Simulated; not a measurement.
Entries from a set of simulations; values are calculated unless marked as measured.

```
A hypothetical structure for TlGa2FeN2
1.0
     3.41924    0.00000    0.00000
     0.00000    3.41924    0.00000
     0.00000    0.00000    6.97836
Tl Ga Fe N
1 2 1 2
Direct
  0.50000 0.50000 0.00000
  0.00000 0.50000 0.63660
  0.50000 0.00000 0.36340
  0.00000 0.00000 0.00000
  0.00000 0.50000 0.35793
  0.50000 0.00000 0.64207
# method: DFT, PBEsol, plane-wave PAW, files of the set soft_1, scalar-relativistic, ferromagnetic start, cell and ions relaxed at zero pressure; PAW set soft_1 (and 1 further level or step)
# program: unnamed code
# settings of one run: cutoff 420 eV, 7×7×5 k-mesh, Fermi-Dirac occupations, smearing width 0.05 eV, collinear spin, PAW set soft 1, starting moments 0 0 0 3 0 0 μB
# cost: 2 runs, 2.9 min in all on 4 threads of Arm Neoverse V1, shared host (the runs of this entry)
# notes: The run is spin-polarised, with a total moment of 2.27 μB a cell (absolute 2.68). Bands cross the Fermi level, so it is a metal or semimetal at this level. Spin-orbit coupling is left out, which can matter for elements this heavy.
# space group, relaxed: P-4m2
# conventional cell: a = 3.419, b = 3.419, c = 6.978 Å; α = 90.0°, β = 90.0°, γ = 90.0°
# volume per atom: 13.60 Å³ (guess 14.46)
# total moment: 2.27 μB in the cell of 6 atoms
```

[Logs are printed without paths, hosts, clocks, repeated set-up lines and the standing remarks that a program may print on its own settings, such as how far it seeks lower states.]

[Hosts, paths, dates, database ids (printed as entryN), source tags and the programs' standing remarks are cut or masked in the printed files.]
